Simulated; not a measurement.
Records of electronic-structure calculations.

## LiTi (built on the sites of a database entry of TiAg): the cell at rest

It takes space group P4/nmm (No. 129, tetragonal). The conventional cell has a = 2.793 Å, b = 2.793 Å, c = 9.267 Å, α = 90.00°, β = 90.00°, γ = 90.00°. Ti has 8 Ti at 2.72 to 2.79 Å nearest. Li has 4 Li at 2.79 Å nearest. Farther neighbours are not listed.

```yaml
method: DFT PBEsol, scalar-relativistic, plane waves, PAW
program: unnamed code
settings_of_one_run: cutoff 420 eV, 16×16×6 k-mesh, Methfessel-Paxton occupations, smearing width 0.2 eV
cost: 4 runs, 37 s in all on 8 threads of Arm Neoverse N1, shared host (the runs of this entry)
notes: The structure was built from a prototype and need not be the compound’s stable phase. The starting cell was built on a prototype and not taken from a measurement, so the phase need not exist.
space_group_after_relaxation_within_0p01_a: P4/nmm
lattice_constant_a: 2.793 Å
lattice_constant_b: 2.793 Å
lattice_constant_c: 9.267 Å
volume_per_atom: 18.1 Å³
```

The largest force component left is 0.052 meV/Å and the pressure is -0.002 GPa, within the tolerances set. The cell now holds 18.07 Å³/atom. The relaxation keeps the symmetry of its start, so it says nothing on stability against lower symmetry.

[Logs are printed without paths, hosts, clocks, repeated set-up lines and the standing remarks that a program may print on its own settings, such as how far it seeks lower states.]

[Hosts, paths, dates, database ids (printed as entryN), source tags and the programs' standing remarks are cut or masked in the printed files.]
